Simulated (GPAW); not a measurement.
# Calculated records

**Si K ELNES/XANES of diamond-type (Si)₁₋ₓ(Ge)ₓ at x = 0.125 from DFT**

The cell holds 16 atoms: 14 Si and 2 Ge. Its edges and angles: a = 7.721 Å, b = 7.721 Å, c = 7.721 Å, α = 60.0°, β = 60.0°, γ = 60.0°. 16-atom diamond-type cell, 2 of 16 Si sites taken by Ge at random, lattice constants typed for the ends and interpolated (Vegard), atoms relaxed.

- method: X-ray absorption from dipole matrix elements to empty bands, plane-wave PAW PBE (and 2 further levels or steps)
- program: GPAW 26.7.0
- settings of one run: absorber element Si, edge K, core hole XCH, cutoff 400 eV, 3×3×3 k-mesh, smearing width 0.04 eV, charge keyword -1 e, hole distance 7.721 Å, k mesh spectrum 4×4×4, empty bands 167, core width tabulated 0.48 eV
- cost: 6 runs, 12 min in all on 4 MPI ranks of Arm Neoverse V2, shared host (the runs of this entry)
- absorber and edge: Si K, atom 1 of the ground-state input (counted from 1)
- surroundings: 1 Si at 2.34 Å, 2 Si at 2.35 Å and 1 Si at 2.36 Å (tetrahedral)
- highest intensity below 16 eV: 3.7 eV above the zero, height 1.71
- photon energy of the zero, with the added terms: 1836.7 eV (raw 1851.6 eV; uncertain by a few eV)

The Si K edge of atom 1, with 1 Si at 2.34 Å, 2 Si at 2.35 Å and 1 Si at 2.36 Å (tetrahedral), has its highest intensity of the first 16 eV at 3.7 eV above the zero, near 1840 eV in photon energy (uncertain by a few eV), 1.7 times the mean level of the first 20 eV (Gaussian full width 0.9 eV up to 4 eV, rising linearly to 3.5 eV at 25 eV). The mesh is coarse (0.25 Å⁻¹ between points), so small maxima may be mesh ripples.

[Hosts, paths, dates, database ids (printed as entryN), source tags and the programs' standing remarks are cut or masked in the printed files.]

[Lists of maxima count a maximum above −3 eV only where it reaches 4 % of the highest in the window and stands out from its surroundings by 2 % of it (1.5 % where it reaches 55 %); shoulders and weaker maxima are passed over, and of the rest the first, up to two pre-edge ones and the few strongest are named.]
